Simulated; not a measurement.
**Ti2CS2 MXene monolayer in a perpendicular field**

Aim: how the Ti2CS2 MXene monolayer screens a field along its normal, and what the field does to its bands. A positive field points along +c.

Program: an electronic-structure code. Level of theory: plane-wave DFT, LDA, built-in PAW, in the first sound run; inputs show where later runs differ. Results are calculated unless marked as measured.

## (1) Set-up

The cell holds 5 atoms: 2 S, 2 Ti and 1 C. Cell: a = 3.100 Å, b = 3.100 Å, c = 42.808 Å, α = 90.0°, β = 90.0°, γ = 120.0°. Vacuum lies along c.

## (2) Relaxing the slab

The starting cell is a guess, so the in-plane lattice and the atoms are relaxed first, with the slab cut off from its images along the normal.

Contents of input.yaml:

```yaml
crystal:
  lattice:
    - [3.10024, 0.0, 0.0]
    - [-1.55012, 2.6848865978, 0.0]
    - [0.0, 0.0, 42.8084920186]
  atoms:
    - { symbol: S, position: [0.3333333333, 0.6666666667, 0.4309892531] }
    - { symbol: Ti, position: [0.6666666667, 0.3333333333, 0.4714245457], spin: 1.0 }
    - { symbol: C, position: [0.0, 0.0, 0.5] }
    - { symbol: Ti, position: [0.3333333333, 0.6666666667, 0.5285754543], spin: 1.0 }
    - { symbol: S, position: [0.6666666667, 0.3333333333, 0.5690107469] }
  periodic: [true, true, false]
magnetization:
  spin_polarized: true
kpoints:
  mp_grid: { grid: [12, 12, 1] }
hamiltonian:
  xc: lda
scf:
  occupations: { method: fermi_dirac, width: 0.05 }
  convergence: { dr2_threshold: 1.0e-09 }
relax:
  f_tol: 0.004
  max_steps: 90
  cell: {}
output:
  write_potential: true
  write_density: true
  volumetric_format: npy
```

On the command line:

```
dft run input.yaml --threads 4 --pin off --max-ram 6144MiB --backend cpu --events-out ev --progress --plain --runs-dir out
```

Numbers of over 12 decimals in the logs are rounded to 6 here.

The log of the run:

```text
Warning: relax.cell: scf.convergence.dr2_threshold = 1e-9 eV is looser than the 1.97565894756e-10 eV advised for a relaxation that steers and ends on the stress (1e-10 eV for each atom of the cell: 5, times the square of relax.cell.stress_2d_tol = 0.05 N/m over 15.9 Å (the atoms' height at the walk's start and 5 Å past either face), 3.143e-2 GPa, over a crystal's default 0.05). What an SCF threshold leaves in a stress goes as its square root, and in the free energy as the threshold itself, and one threshold admits the most on a small cell: [figures from the program's tests cut] Set scf.convergence.dr2_threshold to 1.97565894756e-10 eV or tighter. [rest of the remark cut]
Engine: dft, x86_64-unknown-linux-gnu
Pseudopotentials: kind: paw
Pseudopotential: S, paw, valence charge 6, recommended cutoff 420 eV (normal), S.paw
Pseudopotential: Ti, paw, valence charge 12, recommended cutoff 420 eV (normal), Ti.paw
Pseudopotential: C, paw, valence charge 4, recommended cutoff 420 eV (normal), C.paw
Functional definition: SPW92
  exchange = slater_x
  correlation = pw_c
Crystal: 5 atoms, lattice volume = 356.329 Å³
Basis set: ecut = 420 eV, 6911 PW (Γ)
Bands: 26, of which v1, the nominal top of the filled ones, is band 20 counted from 1 (19 counted from 0)
Symmetry: 12 space group operations
Space group: P-3m1 (ITA 164), of the structure as read, at distance tolerance 7.1e-5 Å
Magnetic group: BNS 164.85 (UNI 1315), of the structure as read, at distance tolerance 7.1e-5 Å
k-points: 19 of 144
Non-local potential: S, projectors of the file, l = 0: 2, l = 1: 2, l = 2: 2
Non-local potential: Ti, projectors of the file, l = 0: 3, l = 1: 2, l = 2: 3, l = 3: 1
Non-local potential: C, projectors of the file, l = 0: 2, l = 1: 2, l = 2: 1
PAW form: soft (Blöchl's): semilocal exchange-correlation on the pseudo side does not see the compensation charge
PAW frozen core: S, regenerated for the run's functional, and the local potential with it (the file was generated under x = pbe(κ = 0.804, μ = 0.219515), c = pbe(β = 0.066725))
PAW frozen core: Ti, regenerated for the run's functional, and the local potential with it (the file was generated under x = pbe(κ = 0.804, μ = 0.219515), c = pbe(β = 0.066725))
PAW frozen core: C, regenerated for the run's functional, and the local potential with it (the file was generated under x = pbe(κ = 0.804, μ = 0.219515), c = pbe(β = 0.066725))
PAW one-centre angular grid: S, 110 points (default); XC on 64 Gauss nodes
PAW one-centre angular grid: Ti, 590 points (default); XC on 64 Gauss nodes
PAW one-centre angular grid: C, 110 points (default); XC on 64 Gauss nodes
Initial density: superposition of atomic densities (neutral atoms: chi_scale 0, normalization atom)
Starting moments: Σ|m| = 2 μB on 2 of 5 sites
Initial wavefunctions: pseudopotential atomic-orbital guess
Functional: x = slater, c = lda
SCF iter   1: F=—  HF=-6891.943869 eV  |F-HF|=—  |Δ(HF+E_count)|=         —  Δρ=3.12e-2 (↑3.12e-2 ↓2.29e-2)  dr2=2.08e1  dr2_m=4.36e-1  M=0.767 μB ∫|m|=0.893 μB  β_m=0.30  ethr=3.10e-3  ⟨swp⟩=11.1  Hψ=7021  notcnv=0
Mixer restart at iter 1: flushing history
preconditioner: auto → LDOS  [metal: Δε(μ)=0.017 eV  Ē_g=7.898 eV  σ=0.050 eV  W_gap=0.08  n_scr=24 (ndim 8)  ℏωp=9.6 eV  f_vac=0.768  D(μ)=3.13/eV (n_scr^D=16)]
spin=Collinear: LDOS preconditioning applied to the charge; magnetization (m = ρ↑ − ρ↓) channel mixes plain (no charge-response kernel on spin).
SCF iter   2: F=—  HF=-6888.622407 eV  |F-HF|=—  |Δ(HF+E_count)|=    3.32e0  Δρ=1.82e-2 (↑1.82e-2 ↓1.18e-2)  dr2=5.18e0  dr2_m=2.67e-1  M=0.571 μB ∫|m|=0.732 μB  β_m=0.46  ethr=3.10e-3  ⟨swp⟩=4.3  Hψ=2627  notcnv=0  defer=30
SCF iter   3: F=—  HF=-6887.713416 eV  |F-HF|=—  |Δ(HF+E_count)|=   9.09e-1  Δρ=5.83e-3 (↑5.08e-3 ↓5.83e-3)  dr2=6.31e-2  dr2_m=6.79e-2  M=0.277 μB ∫|m|=0.448 μB  β_m=0.65  ethr=3.10e-3  ⟨swp⟩=3.7  Hψ=2474  notcnv=0  defer=31
SCF iter   4: F=—  HF=-6887.910141 eV  |F-HF|=—  |Δ(HF+E_count)|=         —  Δρ=4.95e-3 (↑4.95e-3 ↓1.73e-3)  dr2=9.99e-2  dr2_m=2.87e-2  M=0.015 μB ∫|m|=0.107 μB  β_m=0.65  ethr=1.58e-4  ⟨swp⟩=4.1  Hψ=2883  notcnv=0  defer=31
SCF iter   5: F=—  HF=-6887.885682 eV  |F-HF|=—  |Δ(HF+E_count)|=   2.45e-2  Δρ=6.95e-4 (↑6.35e-4 ↓6.95e-4)  dr2=1.39e-3  dr2_m=1.12e-3  M=-0.005 μB ∫|m|=0.044 μB  β_m=0.70  ethr=1.58e-4  ⟨swp⟩=3.7  Hψ=2326  notcnv=0  defer=31
SCF iter   6: F=—  HF=-6887.886140 eV  |F-HF|=—  |Δ(HF+E_count)|=   4.58e-4  Δρ=3.70e-4 (↑2.29e-4 ↓3.70e-4)  dr2=3.96e-4  dr2_m=2.39e-4  M=-0.004 μB ∫|m|=0.023 μB  β_m=0.73  ethr=3.47e-6  ⟨swp⟩=3.3  Hψ=2367  notcnv=0  defer=31
SCF iter   7: F=—  HF=-6887.886069 eV  |F-HF|=—  |Δ(HF+E_count)|=   7.07e-5  Δρ=1.72e-4 (↑1.72e-4 ↓8.33e-5)  dr2=8.14e-5  dr2_m=4.08e-5  M=-0.003 μB ∫|m|=0.011 μB  β_m=0.73  ethr=9.91e-7  ⟨swp⟩=2.8  Hψ=2066  notcnv=0  defer=31
SCF iter   8: F=—  HF=-6887.886118 eV  |F-HF|=—  |Δ(HF+E_count)|=   4.82e-5  Δρ=4.64e-5 (↑2.87e-5 ↓4.64e-5)  dr2=4.79e-6  dr2_m=4.03e-6  M=-0.002 μB ∫|m|=0.004 μB  β_m=0.87  ethr=2.04e-7  ⟨swp⟩=3.4  Hψ=2307  notcnv=0  defer=31
SCF iter   9: F=—  HF=-6887.886126 eV  |F-HF|=—  |Δ(HF+E_count)|=   8.79e-6  Δρ=1.47e-5 (↑1.47e-5 ↓1.17e-5)  dr2=2.68e-6  dr2_m=8.03e-8  M=-0.000 μB ∫|m|=0.001 μB  β_m=0.68  ethr=1.20e-8  ⟨swp⟩=3.4  Hψ=2236  notcnv=0  defer=31
SCF iter  10: F=—  HF=-6887.886126 eV  |F-HF|=—  |Δ(HF+E_count)|=   9.07e-8  Δρ=5.55e-6 (↑5.55e-6 ↓4.80e-6)  dr2=4.73e-7  dr2_m=1.41e-8  M=-0.000 μB ∫|m|=0.000 μB  β_m=0.59  ethr=6.70e-9  ⟨swp⟩=2.9  Hψ=1711  notcnv=0  defer=31
SCF iter  11: F=—  HF=-6887.886126 eV  |F-HF|=—  |Δ(HF+E_count)|=   1.25e-7  Δρ=1.13e-6 (↑1.13e-6 ↓1.08e-6)  dr2=4.15e-9  dr2_m=2.66e-9  M=-0.000 μB ∫|m|=0.000 μB  β_m=0.74  ethr=1.18e-9  ⟨swp⟩=3.3  Hψ=1982  notcnv=0  defer=31
SCF iter  12: F=—  HF=-6887.886126 eV  |F-HF|=—  |Δ(HF+E_count)|=   4.78e-8  Δρ=4.05e-7 (↑3.50e-7 ↓4.05e-7)  dr2=1.48e-9  dr2_m=2.62e-10  M=-0.000 μB ∫|m|=0.000 μB  β_m=0.73  ethr=1.04e-11  ⟨swp⟩=4.3  Hψ=2618  notcnv=0  defer=31
SCF iter  13: F=—  HF=-6887.886126 eV  |F-HF|=—  |Δ(HF+E_count)|=   2.56e-9  Δρ=1.25e-7 (↑1.25e-7 ↓9.04e-8)  dr2=4.05e-11  dr2_m=2.55e-11  M=-0.000 μB ∫|m|=0.000 μB  β_m=0.86  ethr=3.71e-12  ⟨swp⟩=3.0  Hψ=1761  notcnv=0  defer=31
SCF iter  14: F=-6887.886126 eV  HF=-6887.886126 eV  |F-HF|=4.55e-11  |Δ(HF+E_count)|=  1.19e-10  Δρ=2.99e-8 (↑2.21e-8 ↓2.99e-8)  dr2=1.80e-12  dr2_m=1.33e-12  M=-0.000 μB ∫|m|=0.000 μB  ethr=1.00e-12  ⟨swp⟩=7.7  Hψ=6617  notcnv=0
[...]
relax step   5: F+E_penalty+E_count = -6888.28746901 eV  Δ(F+E_penalty+E_count) = -3.182e-4 eV  max|allowed force component| = 3.724e-3 eV/Å  Δτ_max = 0.0031 Å  P = +0.008 N/m  Ω = 361.948 Å³  energy of the carried Pulay correction = -8.284e-4 eV  fix = [c, alpha, beta]  reactions: c +0.000 N/m  (9 SCF iters, accepted)
Initial wavefunctions: pseudopotential atomic-orbital guess (no wavefunctions were taken with the density)
iter 1 solved again at ethr=9.88e-8 eV; its pass at ethr=3.10e-3 eV (dr2=3.95e-5 eV) is discarded
SCF iter   1: F=—  HF=-6888.287663 eV  |F-HF|=—  |Δ(HF+E_count)|=         —  Δρ=2.78e-5 (↑2.78e-5 ↓2.78e-5)  dr2=1.24e-6  dr2_m=4.62e-12  M=0.000 μB ∫|m|=0.000 μB  β_m=0.65  ethr=9.88e-8  ⟨swp⟩=6.8  Hψ=11888  notcnv=0
preconditioner: auto → Resta (q_TF=auto, 1.890 Å⁻¹)  ε∞=2.8  [insulator: Δε(μ)=0.149 eV  Ē_g=7.166 eV  σ=0.050 eV  W_gap=0.62  n_scr=24 (ndim 8)  ℏωp=9.6 eV  f_vac=0.783  D(μ)=0.78/eV (n_scr^D=8)  ε∞_Penn≈2.8  vacuum switching on, ρ_ref=3.7e-3 e/Å³]
spin=Collinear: Resta preconditioning applied to the charge; magnetization (m = ρ↑ − ρ↓) channel mixes plain (no charge-response kernel on spin).
SCF iter   2: F=—  HF=-6888.288171 eV  |F-HF|=—  |Δ(HF+E_count)|=   5.08e-4  Δρ=1.05e-5 (↑1.05e-5 ↓1.05e-5)  dr2=4.44e-7  dr2_m=1.39e-12  M=0.000 μB ∫|m|=0.000 μB  β_m=0.42  ethr=3.10e-9  ⟨swp⟩=3.8  Hψ=2299  notcnv=0
SCF iter   3: F=—  HF=-6888.288204 eV  |F-HF|=—  |Δ(HF+E_count)|=   3.32e-5  Δρ=8.27e-6 (↑8.27e-6 ↓8.26e-6)  dr2=7.90e-8  dr2_m=1.02e-12  M=0.000 μB ∫|m|=0.000 μB  β_m=0.69  ethr=1.11e-9  ⟨swp⟩=2.7  Hψ=1662  notcnv=0
SCF iter   4: F=—  HF=-6888.288346 eV  |F-HF|=—  |Δ(HF+E_count)|=   1.42e-4  Δρ=1.83e-6 (↑1.83e-6 ↓1.83e-6)  dr2=8.18e-8  dr2_m=1.19e-13  M=0.000 μB ∫|m|=0.000 μB  β_m=0.57  ethr=1.98e-10  ⟨swp⟩=3.8  Hψ=2302  notcnv=0
SCF iter   5: F=—  HF=-6888.288350 eV  |F-HF|=—  |Δ(HF+E_count)|=   3.88e-6  Δρ=9.56e-7 (↑9.56e-7 ↓9.55e-7)  dr2=1.61e-8  dr2_m=8.97e-14  M=0.000 μB ∫|m|=0.000 μB  β_m=0.66  ethr=1.98e-10  ⟨swp⟩=2.7  Hψ=1572  notcnv=0
SCF iter   6: F=—  HF=-6888.288355 eV  |F-HF|=—  |Δ(HF+E_count)|=   4.51e-6  Δρ=3.71e-7 (↑3.71e-7 ↓3.69e-7)  dr2=3.86e-9  dr2_m=1.61e-14  M=0.000 μB ∫|m|=0.000 μB  β_m=0.67  ethr=4.02e-11  ⟨swp⟩=2.9  Hψ=1602  notcnv=0
SCF iter   7: F=—  HF=-6888.288355 eV  |F-HF|=—  |Δ(HF+E_count)|=   4.91e-7  Δρ=9.14e-8 (↑9.12e-8 ↓9.14e-8)  dr2=7.94e-11  dr2_m=1.37e-14  M=0.000 μB ∫|m|=0.000 μB  β_m=0.84  ethr=9.64e-12  ⟨swp⟩=2.9  Hψ=1723  notcnv=0
SCF iter   8: F=-6888.288355 eV  HF=-6888.288355 eV  |F-HF|=8.64e-11  |Δ(HF+E_count)|=  1.75e-10  Δρ=5.74e-8 (↑5.74e-8 ↓5.61e-8)  dr2=1.14e-10  dr2_m=8.80e-15  M=0.000 μB ∫|m|=0.000 μB  ethr=1.00e-12  ⟨swp⟩=10.6  Hψ=7801  notcnv=0
the starting moments were not kept: the SCF closed with an absolute magnetisation of 5.3e-8 μB, where they sum to 2 μB in size (2 sites). That is at most 0.1 of that sum. Measured as dr2_m measures the in/out step, that magnetisation stands 4.0e-16 eV from none, at or under the dr2_threshold of 1.0e-9 eV: it is no larger than a step whose dr2_m would equal this threshold.
SCF 6 converged in 8 iterations: F = -6888.288355 eV  dr2 = 1.14e-10
relax step   6: F+E_penalty+E_count = -6888.28835529 eV  Δ(F+E_penalty+E_count) = -8.863e-4 eV  max|allowed force component| = 3.694e-3 eV/Å  Δτ_max = 0.0000 Å  P = +0.026 N/m  Ω = 361.948 Å³  fix = [c, alpha, beta]  reactions: c +0.000 N/m  stress off target by 2.62e-2 N/m on what of the cell is left free  SCF on the basis re-selected at this cell (its energy is not comparable with the rows above)  (8 SCF iters)
basis re-selected at this cell: Δ(F+E_penalty+E_count) = -8.863e-4 eV, ΔP = +0.018 N/m vs the last step (what re-selecting the basis moved, of the pressure what is left beyond the Pulay correction that the steps carried, after the strain that the cell walked since its last selection, with what the two solves' SCF thresholds leave and, on support functions, any second-order correction that the steps lacked; it is no m [...]
WARN: The output density's exchange-correlation potential varies sharply where the density is thin. Do not read a vacuum level from v_tot or v_xc, or from such a field of the output density. On a cell that repeats whose density bears no net charge and no dipole along the vacuum's axis use v_es (v_loc + v_h of the components); under efield.dipole_correction with no amplitude use v_es + v_field, which holds any externa [...]
SCF converged after 8 iterations
Magnetization: 0.0000 μB (20.0000 up, 20.0000 down)
Absolute magnetization: 0.0000 μB (∫|ρ↑−ρ↓|, with the PAW one-centre terms)
Spin contamination: 0.0000 ħ² per cell (⟨S²⟩ above its minimum at these occupations)
Per-site moments (μB) at R_I (Å): [(-2.5330840804549486e-9, 0.977431), (8.457104392949605e-9, 0.892433), (-1.2085395700145469e-8, 0.892433), (8.457104436453778e-9, 0.892433), (-2.533084083227181e-9, 0.977431)]
Free energy (F): -6888.288355 eV
Harris-Foulkes:  -6888.288355 eV  (|F-HF|=8.64e-11)
Internal energy: -6888.281426 eV  (E = F + TS)
E sigma→0 (E₀):  -6888.284891 eV
Entropy (-TS):   -0.006929 eV (-1.386 meV/atom)
Fermi energy:    -6.300996 eV
--- Per-component energies (eV) ---
  E_band       = -981.337865
  E_kinetic    = 853.527522
  E_local      = -149280.282200  (includes V_loc(G=0)·N_el)
  E_nonlocal   = 106.479222
  E_hartree    = 74090.614654
  E_xc         = -437.840599
  E_vxc        = -483.646587  (∫ρ·V_xc dr)
  E_paw        = -3225.215271  (= ΣΔE_a)
  E_vpaw       = -358.647492  (= ΣTr[D̂ρ^β])
  E_aug_tail   = 0.000224  (compensation charges beyond the density's cutoff)
  E_ewald      = 71003.413895
  E_core_change = 1.021128  (= ΣΔE_core)
  E_smearing   = -0.006929  (= −TS)
  E_closure    = -0.000000  (closes the sum)
  Σ components = -6888.288355   (vs F -6888.288355, Δ=0.00e0)
--- Forces (eV/Å), atoms counted from 1 ---
  atom   1  S     -0.00000000     0.00000000     0.00369408
  atom   2  Ti     0.00000000     0.00000000    -0.00158515
  atom   3  C      0.00000000     0.00000000     0.00000000
  atom   4  Ti     0.00000000    -0.00000000     0.00158515
  atom   5  S      0.00000000    -0.00000000    -0.00369408
  max |Σ_I F_I| component: 1.85e-17 eV/Å
--- 2D stress c σ (N/m, compression-positive) ---
        0.026212      -0.000000      -0.000000
       -0.000000       0.026212      -0.000000
       -0.000000      -0.000000       0.000000
  P = ½ c Tr σ = 0.0262 N/m
--- Band table (eV; the first three rows and the last of 38) ---
  k-point 0 ↑: bands = [... 16 lower, -6.9832, -6.9832, -5.4299, -5.4299, -5.3000, -4.9464, -4.9464, -4.1358, ... 2 higher]
  k-point 1 ↑: bands = [... 16 lower, -6.9968, -6.7803, -6.1450, -5.8785, -5.4131, -4.6810, -4.6537, -4.0833, ... 2 higher]
  k-point 2 ↑: bands = [... 16 lower, -7.4526, -7.0975, -6.8193, -6.3552, -5.7440, -4.5769, -4.4738, -3.8840, ... 2 higher]
  k-point 18 ↓: bands = [... 16 lower, -9.1801, -8.5737, -8.4233, -8.4233, -4.3246, -4.0473, -4.0473, -3.2811, ... 2 higher]
  the weakly bound empty levels are not read free of the cell's end (no_gap_told)
--- Relaxed structure (5 steps of the walk, 5 accepted, 1 SCFs on fresh bases) ---
  F+E_penalty+E_count = -6888.28835529 eV   max|allowed force component| = 3.694e-3 eV/Å   (the final SCF, on the basis selected at the relaxed cell)
  cell:  # Å, volume = 361.9479 Å³
    - [3.124588, 0.0, 0]
    - [-1.562294, 2.705972, 0]
    - [0, 0, 42.8084920186]
  atoms:
    - { symbol: S, position: [0.333333, 0.666667, 0.436214] }
    - { symbol: Ti, position: [0.666667, 0.333333, 0.472102] }
    - { symbol: C, position: [0, 0, 0.500000] }
    - { symbol: Ti, position: [0.333333, 0.666667, 0.527898] }
    - { symbol: S, position: [0.666667, 0.333333, 0.563786] }
```

Elapsed: 33 s, on 4 threads of Intel Xeon Platinum 8488C (Sapphire Rapids), shared host; peak memory 0.96 GiB; 2.1 min of CPU time.

Relaxation path:

| step | energy less that of the first step (eV) | largest force component (eV/Å) | volume (Å³) |
| --- | --- | --- | --- |
| 1 | 0.0000 | 1.8649 | 356.33 |
| 2 | -0.3814 | 0.6006 | 359.46 |
| 3 | -0.3977 | 0.1019 | 358.58 |
| 4 | -0.4010 | 0.0587 | 361.12 |
| 5 | -0.4013 | 0.0037 | 361.95 |
| 6* | -0.4022 | 0.0037 | 361.95 |

Relaxation steps marked * repeat the geometry before them on a plane-wave basis chosen anew for their cell, so energy and pressure can jump there.

The run keeps the 12 symmetry operations that it works with, so distortions that break them were not tested.

| cell as run | before | after | change |
| --- | --- | --- | --- |
| a (Å) | 3.100 | 3.125 | +0.8 % |
| b (Å) | 3.100 | 3.125 | +0.8 % |

The atoms that moved most (Å, along periodic axes as changes of fractional coordinates times the final cell, across vacuum about the mean position):

| atom | dx | dy | dz | length |
| --- | --- | --- | --- | --- |
| S5 | 0.000 | 0.000 | -0.224 | 0.224 |
| S1 | 0.000 | 0.000 | 0.224 | 0.224 |
| Ti4 | 0.000 | 0.000 | -0.029 | 0.029 |
| Ti2 | 0.000 | 0.000 | 0.029 | 0.029 |

The relaxed structure:

```xyz
5
Lattice="3.1246 0.0000 0.0000 -1.5623 2.7060 0.0000 0.0000 0.0000 42.8085" Properties=species:S:1:pos:R:3
S     0.0000    1.8040   18.6736
Ti    1.5623    0.9020   20.2100
C     0.0000    0.0000   21.4042
Ti    0.0000    1.8040   22.5985
S     1.5623    0.9020   24.1348
```

Numbers from this step:

```
energy at zero smearing : -6888.2849 eV
```

The lattice constant a goes from 3.100 to 3.125 Å.

(Continued in part 2 of 4.)

[Logs are printed without paths, hosts, clocks, repeated set-up lines and the standing remarks that a program may print on its own settings, such as how far it seeks lower states.]

[Hosts, paths, dates, database ids (printed as entryN), source tags and the programs' standing remarks are cut or masked in the printed files.]

[Maps of the electrostatic potential energy from the program leave out the sawtooth potential of an applied field or a dipole correction, so their vacuum need not be flat; planar profiles and work functions include it.]
